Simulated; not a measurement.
# GeH (hydrogen-terminated (111) film, 2 layers): band edges against the vacuum level

Aim: where the band edges of GeH (hydrogen-terminated (111) film, 2 layers) lie below the vacuum, level by level.

Main program and level: unnamed code; density functionals and G0W0, plane waves, PAW, Coulomb interaction cut off across the vacuum.

## Step 1: Set-up

The cell holds 4 atoms: 2 Ge and 2 H. Cell: a = 4.001 Å, b = 4.001 Å, c = 30.900 Å, α = 90.0°, β = 90.0°, γ = 60.0°. It derives from Ge. Vacuum lies along c.

The structure was relaxed with PBEsol (ions only). The runs that relaxed it are not among those shown. The Coulomb interaction is cut off across the vacuum.

## Step 2: PBEsol, 6×6×1 mesh

Levels along a band path, at the cheap level, show where the edges lie and whether the meshes to come will hold them.

This step: DFT, PBEsol, plane waves, PAW; PAW set soft_1.

input.yaml reads:

```yaml
crystal:
  lattice:
    - [4.000810168, 0.0, 0.0]
    - [2.000405084, 3.4648032412, 0.0]
    - [0.0, 0.0, 30.9]
  atoms:
    - { symbol: Ge, position: [0.6666666667, 0.6666666667, 0.4880669943] }
    - { symbol: Ge, position: [0.0, 1.0, 0.5119330057] }
    - { symbol: H, position: [0.6666666667, 0.6666666667, 0.4380182977] }
    - { symbol: H, position: [0.0, 1.0, 0.5619817023] }
  periodic: [true, true, false]
kpoints:
  mp_grid: { grid: [6, 6, 1] }
  band_path:
    path:
      - [0, 0, 0]
      - [0.5, 0, 0]
      - [0.6666666666667, 0.3333333333333, 0]
      - [0, 0, 0]
    npoints: 10
hamiltonian:
  xc: pbesol
  pseudopotentials: { kind: paw, paw: { folder: soft_1 }, xc_functional: pbe }
scf:
  occupations: { method: fermi_dirac, width: 0.02 }
  n_extra_bands: 5
output:
  eigenvalues: true
  forces: true
  stress: true
  write_density: true
  write_potential: true
  elf: true
  volumetric_format: npy
```

Run with:

```console
> dft run input.yaml --threads 3 --pin off --max-ram 92160MiB --backend cuda --events-out ev --progress --plain --runs-dir out --devices 1 --max-vram 13GiB
```

Numbers of over 12 decimals in the logs are rounded to 6 here.

Output:

```text
scf.n_extra_bands = 5 over 15 filled bands (N_el = 30.0): the run solves 20 bands
GPUs: using 1 of 1 available (devices: 1).
Engine: dft, x86_64-unknown-linux-gnu
Pseudopotentials: kind: paw
Pseudopotential: Ge, paw, valence charge 14, recommended cutoff 420 eV (normal), soft_1/Ge.paw
Pseudopotential: H, paw, valence charge 1, recommended cutoff 420 eV (normal), soft_1/H.paw
Functional definition: PBEsol
  exchange = pbesol_x
  correlation = pbesol_c
device memory: the entry about to start is reckoned to put 3.9 GiB on a device that reports 39.7 GiB free (of which the cap on the GPU budget leaves the run 13.0 GiB)
GPU FFT provider: cuFFT
GPU libraries: cuBLAS 13.8.2, cuFFT 12.4.0, cuSOLVER 12.3.4
Crystal: 4 atoms, lattice volume = 428.336 Å³
Basis set: ecut = 420 eV, 8419 PW (Γ), exchange–correlation on 54×54×432 points (8 copies of the dense FFT grid, shifted against one another)
Bands: 20, of which v1, the nominal top of the filled ones, is band 15 counted from 1 (14 counted from 0)
Symmetry: 12 space group operations
Space group: P-3m1 (ITA 164), of the structure as read, at distance tolerance 7.5e-5 Å
k-points: 7 of 36
Non-local potential: Ge, projectors of the file, l = 0: 2, l = 1: 2, l = 2: 3, l = 3: 1
Non-local potential: H, projectors of the file, l = 0: 2, l = 1: 1
PAW form: soft (Blöchl's): semilocal exchange-correlation on the pseudo side does not see the compensation charge
PAW frozen core: Ge, regenerated for the run's functional, and the local potential with it (the file was generated under x = pbe(κ = 0.804, μ = 0.219515), c = pbe(β = 0.066725))
PAW one-centre angular grid: Ge, 590 points (default); XC on 64 Gauss nodes
PAW one-centre angular grid: H, 110 points (default); XC on 64 Gauss nodes
Initial density: superposition of atomic densities (neutral atoms: chi_scale 0, normalization atom)
Initial wavefunctions: pseudopotential atomic-orbital guess
GPU buffer pool allocated for 157464 grid points (all kernels)
GPU transforms: local potential and band sums: pruned to the plane-wave sphere, on 27×27×216
Functional: x = pbesol(κ = 0.804, μ = 0.123457), c = pbesol(β = 0.046)
SCF iter   1: F=—  HF=-8538.304956 eV  |F-HF|=—  |Δ(HF+E_count)|=         —  Δρ=2.13e-2  dr2=1.69e0  ethr=3.10e-3  ⟨swp⟩=10.4  Hψ=939  notcnv=0
preconditioner: auto → none  [insulator: Δε(μ)=1.337 eV  Ē_g=10.121 eV  σ=0.020 eV  W_gap=1.00  n_scr=16 (ndim 8)  ℏωp=5.7 eV  f_vac=0.792  D(μ)=0.00/eV (n_scr^D=0)  ε∞_Penn≈1.3]
SCF iter   2: F=—  HF=-8537.845766 eV  |F-HF|=—  |Δ(HF+E_count)|=   4.59e-1  Δρ=8.28e-3  dr2=2.34e-1  ethr=3.10e-3  ⟨swp⟩=3.0  Hψ=264  notcnv=0  defer=7
SCF iter   3: F=—  HF=-8537.787870 eV  |F-HF|=—  |Δ(HF+E_count)|=   5.79e-2  Δρ=1.14e-3  dr2=1.73e-3  ethr=7.80e-4  ⟨swp⟩=3.4  Hψ=259  notcnv=0  defer=6
SCF iter   4: F=—  HF=-8537.787127 eV  |F-HF|=—  |Δ(HF+E_count)|=   7.43e-4  Δρ=2.25e-4  dr2=1.22e-4  ethr=5.75e-6  ⟨swp⟩=3.0  Hψ=301  notcnv=0  defer=7
SCF iter   5: F=—  HF=-8537.787116 eV  |F-HF|=—  |Δ(HF+E_count)|=   1.05e-5  Δρ=6.06e-5  dr2=1.34e-5  ethr=4.07e-7  ⟨swp⟩=2.4  Hψ=252  notcnv=0  defer=7
SCF iter   6: F=—  HF=-8537.787191 eV  |F-HF|=—  |Δ(HF+E_count)|=   7.45e-5  Δρ=1.58e-5  dr2=1.74e-6  ethr=4.47e-8  ⟨swp⟩=2.9  Hψ=260  notcnv=0  defer=7
SCF iter   7: F=—  HF=-8537.787190 eV  |F-HF|=—  |Δ(HF+E_count)|=   7.55e-7  Δρ=5.17e-6  dr2=1.28e-7  ethr=5.79e-9  ⟨swp⟩=2.4  Hψ=246  notcnv=0  defer=7
SCF iter   8: F=-8537.787190 eV  HF=-8537.787190 eV  |F-HF|=8.40e-10  |Δ(HF+E_count)|=   2.04e-8  Δρ=1.13e-6  dr2=5.44e-9  ethr=3.33e-10  ⟨swp⟩=22.6  Hψ=1356  notcnv=0
SCF 1 converged in 8 iterations: F = -8537.787190 eV  dr2 = 5.44e-9
[...]
device memory: the entry about to start is reckoned to put 2.5 GiB on a device that reports 46.9 GiB free (of which the cap on the GPU budget leaves the run 13.0 GiB)
NSCF: frozen V_eff on 31 k-points, pencils in batches of 32, up to order 88
WARN: The output density's exchange-correlation potential varies sharply where the density is thin. Do not read a vacuum level from v_tot or v_xc, or from such a field of the output density. On a cell that repeats whose density bears no net charge and no dipole along the vacuum's axis use v_es (v_loc + v_h of the components); under efield.dipole_correction with no amplitude use v_es + v_field, which holds any externa [...]
SCF converged after 8 iterations
Free energy (F): -8537.787190 eV
Harris-Foulkes:  -8537.787190 eV  (|F-HF|=8.40e-10)
Internal energy: -8537.787190 eV  (E = F + TS)
E sigma→0 (E₀):  -8537.787190 eV
Fermi energy:    -4.223704 eV
--- Per-component energies (eV) ---
  E_band       = -672.762335
  E_kinetic    = 211.133191
  E_local      = -44909.388373  (includes V_loc(G=0)·N_el)
  E_nonlocal   = 442.090946
  E_hartree    = 22161.858331
  E_xc         = -158.337265
  E_vxc        = -151.334900  (∫ρ·V_xc dr)
  E_paw        = -3948.245042  (= ΣΔE_a)
  E_vpaw       = -588.985683  (= ΣTr[D̂ρ^β])
  E_aug_tail   = -0.001780  (compensation charges beyond the density's cutoff)
  E_ewald      = 17661.266928
  E_core_change = 1.835876  (= ΣΔE_core)
  E_smearing   = -0.000000  (= −TS)
  E_closure    = 0.000000  (closes the sum)
  Σ components = -8537.787190   (vs F -8537.787190, Δ=0.00e0)
--- Forces (eV/Å), atoms counted from 1 ---
  atom   1  Ge    -0.00000000     0.00000000    -0.01540503
  atom   2  Ge    -0.00000000    -0.00000000     0.01540503
  atom   3  H      0.00000000    -0.00000000     0.00607236
  atom   4  H     -0.00000000     0.00000000    -0.00607236
  max |Σ_I F_I| component: 9.04e-18 eV/Å
--- 2D stress c σ (N/m, compression-positive) ---
        0.160854       0.000000       0.000000
       -0.000000       0.160854       0.000000
        0.000000       0.000000       0.000000
  P = ½ c Tr σ = 0.1609 N/m
--- Band table (eV; the first three rows and the last of 7) ---
  k-point 0: bands = [... 11 lower, -11.1229, -7.3154, -4.8437, -4.8437, -3.6175, -1.0620 (-1.0620°), -0.6768, -0.6768, ... 1 higher]
  k-point 1: bands = [... 11 lower, -11.1517, -7.3462, -6.9017, -5.3885, -2.3453, -0.8017 (-0.8017°), -0.6460 (-0.6460°), 0.1668, ... 1 higher]
  k-point 2: bands = [... 11 lower, -11.7164, -8.3877, -7.4687, -6.1363, -2.7713, -0.6517, -0.2290 (-0.2290°), 0.8173, ... 1 higher]
  k-point 6: bands = [... 11 lower, -13.3432, -8.2613, -7.9295, -7.9295, -0.6259, -0.2737, -0.2737, 2.1413, ... 1 higher]
  ° read free of the cell's end (the report's vacuum.weakly_bound_levels)
```

Wall time 12 s (1 × NVIDIA H100 80GB HBM3 (shared by 6 runs) with 3 threads of AMD EPYC 7R13 (Zen 3), shared host); peak memory 1 GiB; 5.6 s of CPU time.

The column dr2 measures how far the density is from self-consistency, as an energy; F and HF (Harris–Foulkes) agree once it is small.

This step gave:

```
filled bands                    : 15
gap                             : 1.226 eV
valence top at                  : Γ
conduction bottom at            : Γ
least direct gap                : 1.226 eV
cell height                     : 30.9 Å
thickness between outer atoms   : 3.830 Å
ionisation potential (top face) : 4.844 eV
electron affinity (top face)    : 3.617 eV
```

The gap is direct, at Γ.

Planar mean of the electrostatic potential energy against height above the sheet's middle:

```csv
height above the sheet's middle (Å),planar mean of the electrostatic potential energy (eV)
-4.5,-0.00105
-4.0,-0.00518
-3.5,-0.0223
-3.0,-0.0998
-2.5,-0.476
-2.0,-2.03
-1.5,-2.08
-1.0,-5.76
-0.5,-9.71
0.0,-12.3
0.5,-9.71
1.0,-5.76
1.5,-2.08
2.0,-2.03
2.5,-0.476
3.0,-0.0998
3.5,-0.0223
4.0,-0.00518
4.5,-0.00105
```

## Step 3: HSE06, 6×6×1 mesh

The screened hybrid is the usual rung above semilocal functionals: a quarter of exact exchange, cut off beyond a few ångström.

This step: DFT, HSE06, plane waves, PAW; PAW set soft_1.

input.yaml reads:

```yaml
crystal:
  lattice:
    - [4.000810168, 0.0, 0.0]
    - [2.000405084, 3.4648032412, 0.0]
    - [0.0, 0.0, 30.9]
  atoms:
    - { symbol: Ge, position: [0.6666666667, 0.6666666667, 0.4880669943] }
    - { symbol: Ge, position: [0.0, 1.0, 0.5119330057] }
    - { symbol: H, position: [0.6666666667, 0.6666666667, 0.4380182977] }
    - { symbol: H, position: [0.0, 1.0, 0.5619817023] }
  periodic: [true, true, false]
kpoints:
  mp_grid: { grid: [6, 6, 1] }
  band_path:
    path: [[0.0, 0.0, 0.0], [0.5, 0.0, 0.0], [0.6666666667, 0.3333333333, 0.0]]
    npoints: 1
hamiltonian:
  xc: hse06
  pseudopotentials: { kind: paw, paw: { folder: soft_1 } }
scf:
  occupations: { method: fixed }
  n_extra_bands: 5
output:
  eigenvalues: true
```

Output:

```text
[...]
GPUs: using 1 of 1 available (devices: 1).
[...]
davidson cushion auto → on  (no smearing: the cushion is to keep the highest requested band from converging to the state above it; pin scf.eigensolver.cushion to override)
[...]
GPU FFT provider: cuFFT
GPU libraries: cuBLAS 13.8.2, cuFFT 12.4.0, cuSOLVER 12.3.4
Crystal: 4 atoms, lattice volume = 428.336 Å³
Basis set: ecut = 420 eV, 8419 PW (Γ)
Bands: 20, of which v1, the nominal top of the filled ones, is band 15 counted from 1 (14 counted from 0)
Symmetry: 12 space group operations
[...]
k-points: 7 of 36
[...]
GPU buffer pool allocated for 157464 grid points (all kernels)
[...]
iter 1 solved again at ethr=5.90e-3 eV; its pass at ethr=1.00e-1 eV (dr2=1.77e0 eV) is discarded
[...]
NSCF: frozen V_eff on 3 k-points
hybrid SCF converged: 2 outer / 8 inner (+5 warm-up), last move |dexx| = 3.96e-6 eV, tail = 2.34e-7 eV
Stability not checked: this state was not tested for a lower state beside it, because the functional holds exact exchange (a hybrid, or Hartree-Fock), whose exchange loop this test does not read (fock_operator; see scf.lower_state_search)
Free energy (F): -8623.156472 eV
Frozen-core exchange: fock
[...]
Internal energy: -8623.156472 eV  (E = F + TS)
E sigma→0 (E₀):  -8623.156472 eV
Fermi energy:    -5.240749 eV
[...]
--- Band table (eV; the first three rows and the last of 7) ---
  k-point 0: bands = [... 11 lower, -12.1935, -8.1462, -5.2407, -5.2407, -3.2156, -0.8506, -0.3524, -0.2289, ... 1 higher]
  k-point 1: bands = [... 11 lower, -12.2136, -8.1795, -7.3934, -5.8205, -1.9607, -0.5459, -0.3666, 0.3753, ... 1 higher]
  k-point 2: bands = [... 11 lower, -12.7848, -9.1559, -8.2991, -6.6387, -2.4182, -0.2772, 0.1477, 0.9263, ... 1 higher]
  k-point 6: bands = [... 11 lower, -14.5553, -8.9238, -8.7616, -8.7616, -0.2365, 0.1900, 0.1900, 2.5914, ... 1 higher]
  the weakly bound empty levels are not read free of the cell's end (exact_exchange)
```

Wall time 34 s (1 × NVIDIA H100 80GB HBM3 (shared by 6 runs) with 3 threads); peak memory 1.4 GiB; 33 s of CPU time.

This step gave:

```yaml
gap: 2.025 eV
valence_top_at: Γ
conduction_bottom_at: Γ
least_direct_gap: 2.025 eV
cell_height: 30.9 Å
thickness_between_outer_atoms: 3.830 Å
ionisation_potential_top_face: 5.241 eV
electron_affinity_top_face: 3.216 eV
exact_exchange_fraction: 0.25
```

The gap stands +0.80 eV against PBEsol.

## Step 4: G0W0@PBEsol, 270 bands, 6×6×1 mesh

G0W0 replaces the xc potential by the self-energy, built once from these orbitals. Only a window of levels is corrected, while the sums run over the empty bands that the input names. This step takes PAW set soft_1 files.

This step: G0W0 on PBEsol, plane waves, PAW; PAW set soft_1.

Edit input.yaml of step 3 so:

```diff
@@ -13,12 +13,12 @@
   mp_grid: { grid: [6, 6, 1] }
-  band_path:
-    path: [[0.0, 0.0, 0.0], [0.5, 0.0, 0.0], [0.6666666667, 0.3333333333, 0.0]]
-    npoints: 1
 hamiltonian:
-  xc: hse06
-  pseudopotentials: { kind: paw, paw: { folder: soft_1 } }
+  xc: pbesol
+  pseudopotentials: { kind: paw, paw: { folder: soft_1 }, xc_functional: pbe }
 scf:
   occupations: { method: fixed }
-  n_extra_bands: 5
-output:
-  eigenvalues: true
+gw:
+  n_empty_bands: 255
+  ecut_chi: 41
+  qp_bands: [v2, c2]
+  qp_kpoints: band_edges
+  screening: { model: contour_deformation }
```

Output:

```text
GPUs: using 1 of 1 available (devices: 1).
[...]
GPU FFT provider: cuFFT
GPU libraries: cuBLAS 13.8.2, cuFFT 12.4.0, cuSOLVER 12.3.4
Crystal: 4 atoms, lattice volume = 428.336 Å³
Basis set: ecut = 420 eV, 8419 PW (Γ)
Bands: 19, of which v1, the nominal top of the filled ones, is band 15 counted from 1 (14 counted from 0)
Symmetry: 12 space group operations
[...]
k-points: 7 of 36
[...]
2    14     -7.4687   -16.1895     2.8494   -12.6157  0.6807    -8.2490    -8.1930  root
[...]
4    14     -7.4738   -16.1286     2.8398   -12.5659  0.6799    -8.2521    -8.1967  root
     4    15     -6.5004   -14.7577     1.6553   -12.7886  0.6874    -6.8222    -6.8141  root
     4    16     -1.0447    -5.6398    -3.2253    -9.4289  0.7202    -0.4507    -0.4809  root
     4    17     -0.9868    -8.5946    -3.7876   -13.1836  0.6892    -0.1057    -0.1854  root
[key lines of the parts left out:]
SCF converged after 7 iterations
Free energy (F): -8537.787209 eV
Fermi energy:    -4.843703 eV
```

It took 23 s on 1 × NVIDIA H100 80GB HBM3 (shared by 6 runs) with 3 threads; peak memory 1.5 GiB; 23 s of CPU time.

Numbers from this step:

```yaml
bands_summed: 270
plane_waves_in_the_screening_matrix: 249
g0w0_gap_on_the_mesh: 2.224 eV
k_of_the_valence_top: 0, 0, 0
k_of_the_conduction_bottom: 0, 0, 0
starting_gap_on_the_mesh: 1.226 eV
least_direct_g0w0_gap_on_the_computed_points: 2.224 eV
```

The gap on the mesh goes from 1.23 eV to 2.22 eV, a correction of +1.00 eV. The program marks an edge row as in doubt. Between the two edge states, bare exchange in place of the xc potential would open the gap by 5.13 eV, and correlation takes back 4.13 eV.

## Step 5: G0W0@PBEsol, 646 bands, 6×6×1 mesh

Another rung: the empty bands reach about as high as the screening cutoff, so the two stay in balance.

Edit input.yaml of step 4 so:

```diff
@@ -18,5 +18,6 @@
   occupations: { method: fixed }
+  convergence: { dr2_threshold: 1.0e-10 }
 gw:
-  n_empty_bands: 255
-  ecut_chi: 41
+  n_empty_bands: 631
+  ecut_chi: 75.0
   qp_bands: [v2, c2]
```

Output:

```text
GPUs: using 1 of 1 available (devices: 1).
[...]
GPU FFT provider: cuFFT
GPU libraries: cuBLAS 13.8.2, cuFFT 12.4.0, cuSOLVER 12.3.4
Crystal: 4 atoms, lattice volume = 428.336 Å³
Basis set: ecut = 420 eV, 8419 PW (Γ)
Bands: 19, of which v1, the nominal top of the filled ones, is band 15 counted from 1 (14 counted from 0)
Symmetry: 12 space group operations
[...]
k-points: 7 of 36
[...]
3    17     -1.1293    -4.6743    -3.4179    -8.5156  0.7216    -0.6909    -0.7058  root
     4    14     -7.4739   -16.1286     2.6448   -12.5659  0.6764    -8.5012    -8.3918  root ?
     4    15     -6.5005   -14.7577     1.4098   -12.7886  0.6850    -7.0894    -7.0598  root
     4    16     -1.0448    -5.6398    -3.3513    -9.4290  0.7200    -0.5907    -0.6069  root
     4    17     -0.9869    -8.5947    -3.9899   -13.1836  0.6884    -0.3511    -0.3879  root
[key lines of the parts left out:]
SCF converged after 9 iterations
Free energy (F): -8537.787209 eV
Fermi energy:    -4.843838 eV
```

Elapsed: 37 s, on 1 × NVIDIA H100 80GB HBM3 (shared by 6 runs) with 3 threads; peak memory 2.3 GiB; 45 s of CPU time.

This step gave:

```yaml
bands_summed: 646
plane_waves_in_the_screening_matrix: 613
g0w0_gap_on_the_mesh: 2.319 eV
k_of_the_valence_top: 0, 0, 0
k_of_the_conduction_bottom: 0, 0, 0
starting_gap_on_the_mesh: 1.226 eV
least_direct_g0w0_gap_on_the_computed_points: 2.319 eV
```

Against the run with 6×6×1 mesh, 255 empty bands, screening to 41 eV, PAW set soft_1 files, the gap moves by +0.10 eV.

## Step 6: Edges on one scale

Energies in eV below the vacuum level of the top face. Times are wall times on 1 × NVIDIA H100 80GB HBM3 (shared by 6 runs) with 3 threads of AMD EPYC 7R13 (Zen 3), shared host, good to a factor of about two.

```csv
level,mesh,ionisation potential,electron affinity,difference,time
PBEsol,6×6×1,4.84,3.62,1.23,12 s
HSE06,6×6×1,5.24,3.22,2.03,34 s
"G0W0@PBEsol, 270 bands",6×6×1,5.00,2.78,2.22,23 s
"G0W0@PBEsol, 646 bands",6×6×1,5.32,3.00,2.32,37 s
```

## Step 7: What came out

| Quantity | Value |
| --- | --- |
| PBEsol | IP 4.84 eV, EA 3.62 eV |
| HSE06 | IP 5.24 eV, EA 3.22 eV |
| G0W0@PBEsol, 646 bands (short of the band limit) | IP 5.32 eV, EA 3.00 eV |
| estimated G0W0 limit | IP 5.54 eV, EA 3.15 eV |
| known limits | not at the basis limit; coarse mesh for a sheet; no spin-orbit coupling |

In words: From 270 to 646 bands the ionisation potential grows by +0.31 eV while the gap changes by +0.10 eV. A line in one over the bands estimates limits of 5.54 eV and 3.15 eV. Against PBEsol, G0W0 at that limit moves the valence edge by −0.70 eV and the conduction edge by +0.47 eV. Absolute G0W0 levels, the valence edge above all, usually converge more slowly with bands than the gap, and all values hold for this one mesh. In a film the band edges may be surface states, so its gap need not approach the bulk's. At these cutoffs the gaps of films stand short of the band limit, often by tenths of an eV, while the trend with thickness is less touched. The mesh in the plane is coarse for a sheet; gap and any exciton binding can still move on denser ones. The many-body steps are scalar-relativistic: spin-orbit coupling is not in them. The program marks a band-edge row as in doubt, so the gap is less sure than its digits.

[Paths, hosts, dates, memory and timing lines, banners, echoed tables and standing remarks are left out of the program output.]

[Logs are printed without paths, hosts, clocks, repeated set-up lines and the standing remarks that a program may print on its own settings, such as how far it seeks lower states.]

[Runs of the session that timed out or met a known fault of the program may be left out.]

[Cells called generated may have been cut or substituted from an entry of the Crystallography Open Database or the Materials Project.]

[Hosts, paths, dates, database ids (printed as entryN), source tags and the programs' standing remarks are cut or masked in the printed files.]
